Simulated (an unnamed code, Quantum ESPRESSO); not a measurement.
# Screening and band shifts of Ti2NCl2 MXene, 1 layer, part 3 of 7

How does Ti2NCl2 MXene, 1 layer respond to a gate-like field without added charge?

Quantum ESPRESSO 7.5; plane-wave DFT, vdW-DF-cx, GBRV ultrasoft pseudopotentials made under PBE; geometry and cross-check by the unnamed code with PAW datasets.

So far. Step 3 (Ground state: no field): The run needed 20 iterations to bring the estimated error under 1e-09 Ry; the largest force on any atom, held or free, is 0.23 eV/Å. Step 4 (Potential by pp.x): The vacuum is flat to 0.1 meV/Å, so its level is well defined. Inside the slab the curve depends on the local part of the pseudopotentials; only the vacuum level has a meaning of its own.

## Step 5: Bands along a path: no field

The density is frozen and the levels are solved along a path.

The input, f0.bands.in:

```
&control
  prefix = 'f0.bands'
  outdir = './out'
  pseudo_dir = './pseudo'
  calculation = 'bands'
  tefield = .true.
  dipfield = .true.
/
&system
  ibrav = 0
  nat = 5
  ntyp = 3
  ecutwfc = 40
  ecutrho = 200
  input_dft = 'vdw-df-cx'
  occupations = 'smearing'
  smearing = 'fd'
  degauss = 0.004
  edir = 3
  emaxpos = 0.97
  eopreg = 0.04
  eamp = 0.0
  nbnd = 27
/
&electrons
  conv_thr = 1e-07
  mixing_beta = 0.4
  electron_maxstep = 120
  mixing_mode = 'local-TF'
/
ATOMIC_SPECIES
  Cl  35.4500  cl_pbe_v1.4.uspp.F.UPF
  Ti  47.8670  ti_pbe_v1.4.uspp.F.UPF
  N   14.0070  n_pbe_v1.2.uspp.F.UPF
CELL_PARAMETERS angstrom
  3.23399195550872 0.00000000000000 0.00000000000000
  -1.61699597775436 2.80071918910506 0.00000000000000
  0.00000000000000 0.00000000000000 22.85066623300000
ATOMIC_POSITIONS crystal
  Cl  0.333333333333 0.666666666667 0.381890484017
  Ti  0.666666666667 0.333333333333 0.455505861667
  N   0.000000000000 0.000000000000 0.500000001297
  Ti  0.333333333333 0.666666666667 0.544494138624
  Cl  0.666666666667 0.333333333333 0.618109514396
K_POINTS crystal_b
4
  0.0000000000 0.0000000000 0.0000000000 14
  0.5000000000 0.0000000000 0.0000000000 14
  0.3333333333 0.3333333333 0.0000000000 14
  0.0000000000 0.0000000000 0.0000000000 1
```

Run with:

```
cp -r out/f0.save out/f0.bands.save
cp out/f0.xml out/f0.bands.xml
OMP_NUM_THREADS=1 mpirun -n 4 pw.x -nk 4 -in f0.bands.in > f0.bands.out
```

Output:

```text
[banner, memory and clock lines left out]
Program PWSCF v.7.5 starts

          URL

     Presently no symmetry can be used with electric field

     IMPORTANT: XC functional enforced from input :
     Exchange-correlation= VDW-DF-CX
                           (   1   4  27   0   1   0   0)
     Any further DFT definition will be discarded
     Please, verify this is what you really want

     Atomic positions and unit cell read from directory:
     ./out/f0.bands.save/

     G-vector sticks info

     bravais-lattice index     =            0
     lattice parameter (alat)  =       6.1114  a.u.
     unit-cell volume          =    1396.7027 (a.u.)^3
     number of atoms/cell      =            5
     number of atomic types    =            3
     number of electrons       =        43.00
     number of Kohn-Sham states=           27
     kinetic-energy cutoff     =      40.0000  Ry
     charge density cutoff     =     200.0000  Ry
     Exchange-correlation= VDW-DF-CX
                           (   1   4  27   0   1   0   0)

     celldm(1)=   6.111359  celldm(2)=   0.000000  celldm(3)=   0.000000
     celldm(4)=   0.000000  celldm(5)=   0.000000  celldm(6)=   0.000000

     crystal axes: (cart. coord. in units of alat)
               a(1) = (   1.000000   0.000000   0.000000 )
               a(2) = (  -0.500000   0.866025   0.000000 )
               a(3) = (   0.000000   0.000000   7.065777 )

     reciprocal axes: (cart. coord. in units 2 pi/alat)
               b(1) = (  1.000000  0.577350 -0.000000 )
               b(2) = (  0.000000  1.154701  0.000000 )
               b(3) = (  0.000000 -0.000000  0.141527 )

     PseudoPot. # 1 for Cl read from file:
     ./pseudo/cl_pbe_v1.4.uspp.F.UPF
     Pseudo is Ultrasoft + core correction, Zval =  7.0
     Generated by new atomic code, or converted to UPF format
     Using radial grid of  909 points,  6 beta functions with:
                l(1) =   0
                l(2) =   0
                l(3) =   1
                l(4) =   1
                l(5) =   2
                l(6) =   2
     Q(r) pseudized with  8 coefficients,  rinner =    1.300   1.300   1.300
                                                       1.300   1.300

     PseudoPot. # 2 for Ti read from file:
     ./pseudo/ti_pbe_v1.4.uspp.F.UPF
     Pseudo is Ultrasoft + core correction, Zval = 12.0
     Generated by new atomic code, or converted to UPF format
     Using radial grid of  851 points,  6 beta functions with:
                l(1) =   0
                l(2) =   0
                l(3) =   1
                l(4) =   1
                l(5) =   2
                l(6) =   2
     Q(r) pseudized with  6 coefficients,  rinner =    1.000   1.000   1.000
                                                       1.000   1.000

     PseudoPot. # 3 for N  read from file:
     ./pseudo/n_pbe_v1.2.uspp.F.UPF
     Pseudo is Ultrasoft + core correction, Zval =  5.0
     Generated by new atomic code, or converted to UPF format
     Using radial grid of  729 points,  4 beta functions with:
                l(1) =   0
                l(2) =   0
                l(3) =   1
                l(4) =   1
     Q(r) pseudized with  8 coefficients,  rinner =    0.900   0.900   0.900

     atomic species   valence    mass     pseudopotential
     Cl                7.00    35.45000     Cl( 1.00)
     Ti               12.00    47.86700     Ti( 1.00)
     N                 5.00    14.00700     N ( 1.00)

     No symmetry found

   Cartesian axes

     site n.     atom                  positions (alat units)
         1        Cl     tau(   1) = (  -0.0000000   0.5773503   2.6983530  )
         2        Ti     tau(   2) = (   0.5000000   0.2886751   3.2185029  )
         3        N      tau(   3) = (   0.0000000   0.0000000   3.5328885  )
         4        Ti     tau(   4) = (  -0.0000000   0.5773503   3.8472742  )
         5        Cl     tau(   5) = (   0.5000000   0.2886751   4.3674240  )

     number of k points=    43  Fermi-Dirac smearing, width (Ry)=  0.0040
                       cart. coord. in units 2pi/alat
        k(    1) = (   0.0000000   0.0000000   0.0000000), wk =   0.0465116
        k(    2) = (   0.0357143   0.0206197   0.0000000), wk =   0.0465116
        k(    3) = (   0.0714286   0.0412393   0.0000000), wk =   0.0465116
        k(    4) = (   0.1071429   0.0618590   0.0000000), wk =   0.0465116
        k(    5) = (   0.1428571   0.0824786   0.0000000), wk =   0.0465116
        k(    6) = (   0.1785714   0.1030983   0.0000000), wk =   0.0465116
        k(    7) = (   0.2142857   0.1237179   0.0000000), wk =   0.0465116
        k(    8) = (   0.2500000   0.1443376   0.0000000), wk =   0.0465116
        k(    9) = (   0.2857143   0.1649572   0.0000000), wk =   0.0465116
        k(   10) = (   0.3214286   0.1855769   0.0000000), wk =   0.0465116
        k(   11) = (   0.3571429   0.2061965   0.0000000), wk =   0.0465116
        k(   12) = (   0.3928571   0.2268162   0.0000000), wk =   0.0465116
        k(   13) = (   0.4285714   0.2474358   0.0000000), wk =   0.0465116
        k(   14) = (   0.4642857   0.2680555   0.0000000), wk =   0.0465116
        k(   15) = (   0.5000000   0.2886751   0.0000000), wk =   0.0465116
        k(   16) = (   0.4880952   0.3092948   0.0000000), wk =   0.0465116
        k(   17) = (   0.4761905   0.3299144   0.0000000), wk =   0.0465116
        k(   18) = (   0.4642857   0.3505341   0.0000000), wk =   0.0465116
        k(   19) = (   0.4523810   0.3711537   0.0000000), wk =   0.0465116
        k(   20) = (   0.4404762   0.3917734   0.0000000), wk =   0.0465116
        k(   21) = (   0.4285714   0.4123930   0.0000000), wk =   0.0465116
        k(   22) = (   0.4166667   0.4330127   0.0000000), wk =   0.0465116
        k(   23) = (   0.4047619   0.4536324   0.0000000), wk =   0.0465116
        k(   24) = (   0.3928571   0.4742520   0.0000000), wk =   0.0465116
        k(   25) = (   0.3809524   0.4948717   0.0000000), wk =   0.0465116
        k(   26) = (   0.3690476   0.5154913   0.0000000), wk =   0.0465116
        k(   27) = (   0.3571429   0.5361110   0.0000000), wk =   0.0465116
        k(   28) = (   0.3452381   0.5567306   0.0000000), wk =   0.0465116
        k(   29) = (   0.3333333   0.5773503   0.0000000), wk =   0.0465116
        k(   30) = (   0.3095238   0.5361110   0.0000000), wk =   0.0465116
        k(   31) = (   0.2857143   0.4948717   0.0000000), wk =   0.0465116
        k(   32) = (   0.2619048   0.4536324   0.0000000), wk =   0.0465116
        k(   33) = (   0.2380952   0.4123930   0.0000000), wk =   0.0465116
        k(   34) = (   0.2142857   0.3711537   0.0000000), wk =   0.0465116
[...]
3.0337   3.2971   3.5372

          k = 0.4405 0.3918 0.0000 (  5980 PWs)   bands (ev):

   -56.3146 -56.2805 -32.9325 -32.8901 -32.7151 -32.5502 -32.5044 -32.4806
   -15.2755 -15.2647 -13.9975  -6.1135  -5.5977  -4.8829  -4.1625  -3.9540
    -3.7487  -3.4607  -3.3362  -3.1595  -0.4288   1.9624   2.1619   2.8157
     3.0516   3.3557   3.5565

          k = 0.4286 0.4124 0.0000 (  5980 PWs)   bands (ev):

   -56.3131 -56.2813 -32.9266 -32.8871 -32.7293 -32.5493 -32.5013 -32.4857
   -15.2616 -15.2528 -13.9936  -6.0403  -5.5605  -4.8571  -4.1636  -3.9527
    -3.8348  -3.5365  -3.5086  -3.1813  -0.2775   1.8785   2.0731   2.8168
     3.0640   3.3565   3.6368

          k = 0.4167 0.4330 0.0000 (  5984 PWs)   bands (ev):

   -56.3114 -56.2824 -32.9199 -32.8839 -32.7446 -32.5485 -32.4987 -32.4907
   -15.2468 -15.2398 -13.9893  -5.9556  -5.5168  -4.8322  -4.1588  -3.9633
    -3.9355  -3.7385  -3.5596  -3.1932  -0.1167   1.7910   1.9768   2.8220
     3.0706   3.3273   3.7483

          k = 0.4048 0.4536 0.0000 (  5982 PWs)   bands (ev):

   -56.3094 -56.2836 -32.9123 -32.8806 -32.7606 -32.5481 -32.4967 -32.4953
   -15.2315 -15.2264 -13.9847  -5.8600  -5.4665  -4.8132  -4.1483  -4.0405
    -4.0203  -3.9025  -3.6113  -3.1983   0.0521   1.7017   1.8742   2.8316
     3.0722   3.2895   3.8671

          k = 0.3929 0.4743 0.0000 (  6002 PWs)   bands (ev):

   -56.3073 -56.2850 -32.9040 -32.8772 -32.7768 -32.5483 -32.4990 -32.4954
   -15.2167 -15.2132 -13.9800  -5.7546  -5.4099  -4.8080  -4.1992  -4.1357
    -4.1220  -3.9583  -3.6632  -3.1993   0.2279   1.6123   1.7657   2.8465
     3.0697   3.2500   3.9225

          k = 0.3810 0.4949 0.0000 (  6014 PWs)   bands (ev):

   -56.3051 -56.2866 -32.8950 -32.8739 -32.7930 -32.5492 -32.5013 -32.4947
   -15.2029 -15.2007 -13.9753  -5.6404  -5.3473  -4.8267  -4.3909  -4.2052
    -4.1004  -3.9905  -3.7154  -3.1978   0.4096   1.5241   1.6521   2.8678
     3.0639   3.2115   3.8983

          k = 0.3690 0.5155 0.0000 (  6002 PWs)   bands (ev):

   -56.3027 -56.2884 -32.8856 -32.8707 -32.8088 -32.5505 -32.5023 -32.4948
   -15.1911 -15.1899 -13.9710  -5.5184  -5.2792  -4.8757  -4.5797  -4.2384
    -4.0722  -4.0224  -3.7679  -3.1951   0.5965   1.4385   1.5339   2.8960
     3.0549   3.1752   3.8757

          k = 0.3571 0.5361 0.0000 (  5996 PWs)   bands (ev):

   -56.3002 -56.2904 -32.8760 -32.8679 -32.8238 -32.5520 -32.5021 -32.4956
   -15.1818 -15.1812 -13.9674  -5.3898  -5.2066  -4.9499  -4.7561  -4.2367
    -4.0780  -4.0188  -3.8208  -3.1923   0.7873   1.3568   1.4120   2.9308
     3.0423   3.1424   3.8577

          k = 0.3452 0.5567 0.0000 (  5996 PWs)   bands (ev):

   -56.2977 -56.2926 -32.8669 -32.8653 -32.8369 -32.5531 -32.5009 -32.4970
   -15.1758 -15.1756 -13.9649  -5.2566  -5.1329  -5.0361  -4.9141  -4.2099
    -4.1205  -3.9769  -3.8738  -3.1901   0.9801   1.2805   1.2874   2.9696
     3.0254   3.1156   3.8463

          k = 0.3333 0.5774 0.0000 (  6024 PWs)   bands (ev):

   -56.2953 -56.2949 -32.8630 -32.8630 -32.8438 -32.5536 -32.4989 -32.4989
   -15.1737 -15.1735 -13.9640  -5.1448  -5.0979  -5.0978  -5.0133  -4.1678
    -4.1677  -3.9268  -3.9267  -3.1893   1.1616   1.1616   1.2222   3.0034
     3.0034   3.1026   3.8424

          k = 0.3095 0.5361 0.0000 (  5996 PWs)   bands (ev):

   -56.3007 -56.2900 -32.8802 -32.8588 -32.8281 -32.5514 -32.5041 -32.4939
   -15.1831 -15.1829 -13.9685  -5.2962  -5.2790  -4.8897  -4.8308  -4.2498
    -4.0656  -4.0273  -3.8131  -3.1929   0.9121   1.0806   1.5622   2.9428
     3.0016   3.1645   3.8560

          k = 0.2857 0.4949 0.0000 (  5996 PWs)   bands (ev):

   -56.3072 -56.2851 -32.8984 -32.8542 -32.8059 -32.5447 -32.5101 -32.4884
   -15.2136 -15.2130 -13.9833  -5.4281  -5.3687  -4.8060  -4.5515  -4.2516
    -4.1450  -3.9352  -3.6902  -3.2013   0.6751   0.9848   1.9144   2.8633
     2.9704   3.2577   3.8824

          k = 0.2619 0.4536 0.0000 (  5988 PWs)   bands (ev):

   -56.3145 -56.2805 -32.9118 -32.8474 -32.7831 -32.5340 -32.5160 -32.4831
   -15.2674 -15.2657 -14.0094  -5.4667  -5.3837  -4.8292  -4.3048  -4.2580
    -4.1176  -3.8018  -3.5677  -3.2042   0.4625   0.9158   2.2007   2.7745
     2.9417   3.3140   3.8473

          k = 0.2381 0.4124 0.0000 (  5968 PWs)   bands (ev):

   -56.3224 -56.2765 -32.9209 -32.8367 -32.7601 -32.5210 -32.5207 -32.4785
   -15.3454 -15.3403 -14.0452  -5.4251  -5.3208  -4.8852  -4.4022  -4.1123
    -3.9016  -3.6351  -3.4546  -3.1860   0.2855   0.8705   2.3783   2.6868
     2.9025   3.3155   3.6945

          k = 0.2143 0.3712 0.0000 (  5982 PWs)   bands (ev):

   -56.3309 -56.2731 -32.9271 -32.8211 -32.7364 -32.5233 -32.5070 -32.4750
   -15.4463 -15.4334 -14.0874  -5.3550  -5.1894  -4.8703  -4.5580  -4.0172
    -3.6638  -3.4190  -3.3536  -3.1381   0.1548   0.8431   2.4238   2.6037
     2.8292   3.2801   3.5308

          k = 0.1905 0.3299 0.0000 (  5988 PWs)   bands (ev):

   -56.3396 -56.2703 -32.9320 -32.7999 -32.7117 -32.5233 -32.4935 -32.4724
   -15.5664 -15.5402 -14.1323  -5.3279  -5.0442  -4.6966  -4.6872  -3.9847
    -3.4673  -3.2356  -3.1749  -3.0654   0.0789   0.8263   2.3483   2.5382
     2.7124   3.2318   3.3852

          k = 0.1667 0.2887 0.0000 (  5942 PWs)   bands (ev):

   -56.3483 -56.2682 -32.9372 -32.7736 -32.6856 -32.5205 -32.4820 -32.4708
   -15.6996 -15.6543 -14.1768  -5.3267  -5.0988  -4.5829  -4.3810  -3.9816
    -3.3939  -3.0417  -2.9822  -2.9216   0.0610   0.8137   2.1881   2.5143
     2.5699   3.1742   3.2477

          k = 0.1429 0.2474 0.0000 (  5932 PWs)   bands (ev):

   -56.3567 -56.2666 -32.9433 -32.7429 -32.6589 -32.5148 -32.4750 -32.4684
   -15.8381 -15.7691 -14.2189  -5.3074  -5.2967  -4.3284  -3.9783  -3.9694
    -3.4098  -2.8880  -2.8223  -2.6770   0.0967   0.7994   2.0070   2.4295
     2.5218   3.1044   3.1113

          k = 0.1190 0.2062 0.0000 (  5934 PWs)   bands (ev):

   -56.3645 -56.2656 -32.9505 -32.7092 -32.6332 -32.5065 -32.4747 -32.4638
   -15.9730 -15.8781 -14.2571  -5.5098  -5.2514  -4.1833  -3.8157  -3.5670
    -3.4373  -2.7920  -2.6244  -2.4394   0.1722   0.7769   1.8492   2.3154
     2.5473   2.9816   3.0251

          k = 0.0952 0.1650 0.0000 (  5924 PWs)   bands (ev):

   -56.3714 -56.2650 -32.9581 -32.6741 -32.6107 -32.4958 -32.4775 -32.4608
   -16.0962 -15.9755 -14.2906  -5.7074  -5.1540  -4.1919  -3.6228  -3.5167
    -3.0214  -2.6910  -2.4632  -2.2135   0.2656   0.7357   1.7416   2.2481
     2.5770   2.8712   2.9433

          k = 0.0714 0.1237 0.0000 (  5935 PWs)   bands (ev):

   -56.3771 -56.2647 -32.9651 -32.6397 -32.5933 -32.4837 -32.4830 -32.4600
   -16.2001 -16.0564 -14.3183  -5.8743  -5.0169  -4.2314  -3.7800  -3.2346
    -2.5734  -2.5645  -2.3332  -2.0087   0.3526   0.6685   1.6909   2.2411
     2.5986   2.7939   2.8667

          k = 0.0476 0.0825 0.0000 (  5941 PWs)   bands (ev):

   -56.3813 -56.2645 -32.9709 -32.6082 -32.5815 -32.4913 -32.4724 -32.4604
   -16.2788 -16.1169 -14.3391  -6.0006  -4.8469  -4.2694  -3.9678  -3.0406
    -2.4300  -2.3119  -2.0928  -1.8418   0.4176   0.5829   1.6790   2.2898
     2.6058   2.7581   2.7992

          k = 0.0238 0.0412 0.0000 (  5943 PWs)   bands (ev):

   -56.3839 -56.2644 -32.9746 -32.5833 -32.5748 -32.5014 -32.4643 -32.4611
   -16.3278 -16.1544 -14.3521  -6.0790  -4.6584  -4.2954  -4.1680  -2.9437
    -2.2971  -2.2568  -1.8067  -1.7335   0.4578   0.5049   1.6802   2.3633
     2.6016   2.6843   2.7551

          k = 0.0000 0.0000 0.0000 (  5967 PWs)   bands (ev):

   -56.3848 -56.2644 -32.9759 -32.5726 -32.5726 -32.5069 -32.4613 -32.4613
   -16.3445 -16.1671 -14.3565  -6.1057  -4.5259  -4.3046  -4.3046  -2.9159
    -2.2421  -2.2421  -1.6965  -1.6965   0.4720   0.4720   1.6812   2.4065
     2.5980   2.5980   2.7590

     XML data file, pseudopotentials, collected wavefunctions

Note: The following floating-point exceptions are signalling: IEEE_UNDERFLOW_FLAG
Note: The following floating-point exceptions are signalling: IEEE_UNDERFLOW_FLAG
Note: The following floating-point exceptions are signalling: IEEE_UNDERFLOW_FLAG
Note: The following floating-point exceptions are signalling: IEEE_UNDERFLOW_FLAG
[key lines of the parts left out:]
Dipole field          0.0000 Ry au,
```

Band numbers count within the set of bands kept for display. Electronic bands along the path, in eV, zero at the Fermi level; # counts the bands kept:

| point | #8 | #9 | #10 | #11 | #12 | #13 | #14 | #15 |
| --- | --- | --- | --- | --- | --- | --- | --- | --- |
| Γ | -2.92 | -2.92 | -0.75 | -0.75 | 0.45 | 1.18 | 1.37 | 1.37 |
| halfway | -3.90 | -3.63 | -1.50 | 0.09 | 0.46 | 1.15 | 1.49 | 1.63 |
| M | -4.23 | -3.96 | -2.10 | 0.99 | 1.17 | 1.68 | 1.74 | 1.78 |
| halfway | -4.79 | -4.42 | -1.34 | 0.56 | 0.75 | 1.60 | 1.84 | 2.10 |
| K | -5.15 | -4.42 | -0.06 | -0.06 | 0.00 | 1.78 | 1.78 | 1.88 |
| halfway | -4.21 | -4.15 | -1.17 | -0.41 | 0.96 | 1.29 | 1.34 | 1.95 |
| Γ | -2.92 | -2.92 | -0.75 | -0.75 | 0.45 | 1.18 | 1.37 | 1.37 |

## Step 6: Self-consistent run: field 0.1 V/Å

eamp is the field in Hartree atomic units (1 a.u. = 51.42 V/Å). With dipfield on, it is the field in the vacuum beside an isolated sheet. The run starts from the density of the one before.

The input, f1.in:

```
&control
  prefix = 'f1'
  outdir = './out'
  pseudo_dir = './pseudo'
  calculation = 'scf'
  tprnfor = .true.
  tefield = .true.
  dipfield = .true.
/
&system
  ibrav = 0
  nat = 5
  ntyp = 3
  ecutwfc = 40
  ecutrho = 200
  input_dft = 'vdw-df-cx'
  occupations = 'smearing'
  smearing = 'fd'
  degauss = 0.004
  edir = 3
  emaxpos = 0.97
  eopreg = 0.04
  eamp = 0.00194469
/
&electrons
  conv_thr = 1e-09
  mixing_beta = 0.4
  electron_maxstep = 120
  mixing_mode = 'plain'
  startingpot = 'file'
/
ATOMIC_SPECIES
  Cl  35.4500  cl_pbe_v1.4.uspp.F.UPF
  Ti  47.8670  ti_pbe_v1.4.uspp.F.UPF
  N   14.0070  n_pbe_v1.2.uspp.F.UPF
CELL_PARAMETERS angstrom
  3.23399195550872 0.00000000000000 0.00000000000000
  -1.61699597775436 2.80071918910506 0.00000000000000
  0.00000000000000 0.00000000000000 22.85066623300000
ATOMIC_POSITIONS crystal
  Cl  0.333333333333 0.666666666667 0.381890484017
  Ti  0.666666666667 0.333333333333 0.455505861667
  N   0.000000000000 0.000000000000 0.500000001297
  Ti  0.333333333333 0.666666666667 0.544494138624
  Cl  0.666666666667 0.333333333333 0.618109514396
K_POINTS automatic
  12 12 1 0 0 0
```

Run with:

```
cp -r out/f0.save out/f1.save
OMP_NUM_THREADS=1 mpirun -n 4 pw.x -nk 4 -in f1.in > f1.out
```

Output:

```text
[banner, memory and clock lines left out]
Program PWSCF v.7.5 starts
[...]
number of electrons       =        43.00
     number of Kohn-Sham states=           26
     kinetic-energy cutoff     =      40.0000  Ry
     charge density cutoff     =     200.0000  Ry
[...]
number of k points=    74  Fermi-Dirac smearing, width (Ry)=  0.0040
[...]
Dense  grid:    66753 G-vectors     FFT dimensions: (  27,  27, 200)
[...]
The initial density is read from file :
[...]
negative rho (up, down):  3.499E-02 0.000E+00
[...]
Starting wfcs are   32 randomized atomic wfcs
[...]
negative rho (up, down):  3.503E-02 0.000E+00
[...]
estimated scf accuracy    <       0.02948358 Ry
[...]
negative rho (up, down):  3.505E-02 0.000E+00
[...]
estimated scf accuracy    <       1.42028103 Ry
[...]
negative rho (up, down):  3.504E-02 0.000E+00
[...]
estimated scf accuracy    <       0.00106207 Ry
[...]
negative rho (up, down):  3.503E-02 0.000E+00
[...]
estimated scf accuracy    <       0.00005220 Ry
[...]
negative rho (up, down):  3.502E-02 0.000E+00
[...]
estimated scf accuracy    <       0.00000302 Ry
[...]
negative rho (up, down):  3.500E-02 0.000E+00
[...]
estimated scf accuracy    <       0.00000146 Ry
[...]
negative rho (up, down):  3.500E-02 0.000E+00
[...]
estimated scf accuracy    <       0.00000035 Ry
[...]
negative rho (up, down):  3.500E-02 0.000E+00
[...]
estimated scf accuracy    <       0.00000006 Ry
[...]
negative rho (up, down):  3.499E-02 0.000E+00
[...]
estimated scf accuracy    <       0.00000005 Ry
[...]
negative rho (up, down):  3.499E-02 0.000E+00
[...]
estimated scf accuracy    <          6.7E-09 Ry
[...]
negative rho (up, down):  3.499E-02 0.000E+00
[...]
estimated scf accuracy    <          1.0E-09 Ry
[...]
negative rho (up, down):  3.499E-02 0.000E+00
[...]
Computed dipole along edir(3) :
        Dipole                0.0643 Ry au,          0.1634 Debye
        Dipole field          0.0006 Ry au,
        E field amplitude [Ha a.u.]:  1.9447E-03
        Potential amp.        0.1133 Ry
        Total length         41.4542 bohr
[...]
the Fermi energy is     1.2423 ev
!    total energy              =    -325.70446356 Ry
     estimated scf accuracy    <          4.8E-10 Ry
     smearing contrib. (-TS)   =      -0.00147870 Ry
     internal energy E=F+TS    =    -325.70298486 Ry
[...]
one-electron contribution =   -2851.66113377 Ry
     hartree contribution      =    1428.05431132 Ry
     xc contribution           =     -60.43872481 Ry
     ewald contribution        =    1158.34277529 Ry
     electric field correction =      -0.00021289 Ry
     convergence has been achieved in  12 iterations
     negative rho (up, down):  3.499E-02 0.000E+00
[...]
Total force =     0.013206     Total SCF correction =     0.000071
[...]
```

This step gave:

| Quantity | Value |
| --- | --- |
| free energy | -4431.4350 eV |
| energy at zero smearing | -4431.4249 eV |
| Fermi energy | 1.242 eV |
| dipole along the normal | 0.03402 e·Å |

The dipole goes from 0.0000 to 0.0340 e Å, 0.3402 e Å per V/Å.

(Part 3 of 7 ends here.)

[Logs are printed without paths, hosts, clocks, repeated set-up lines and the standing remarks that a program may print on its own settings, such as how far it seeks lower states.]

[Hosts, paths, dates, database ids (printed as entryN), source tags and the programs' standing remarks are cut or masked in the printed files.]

[Maps of the electrostatic potential energy from the unnamed code leave out the sawtooth potential of an applied field or a dipole correction, so their vacuum need not be flat; planar profiles and work functions include it.]
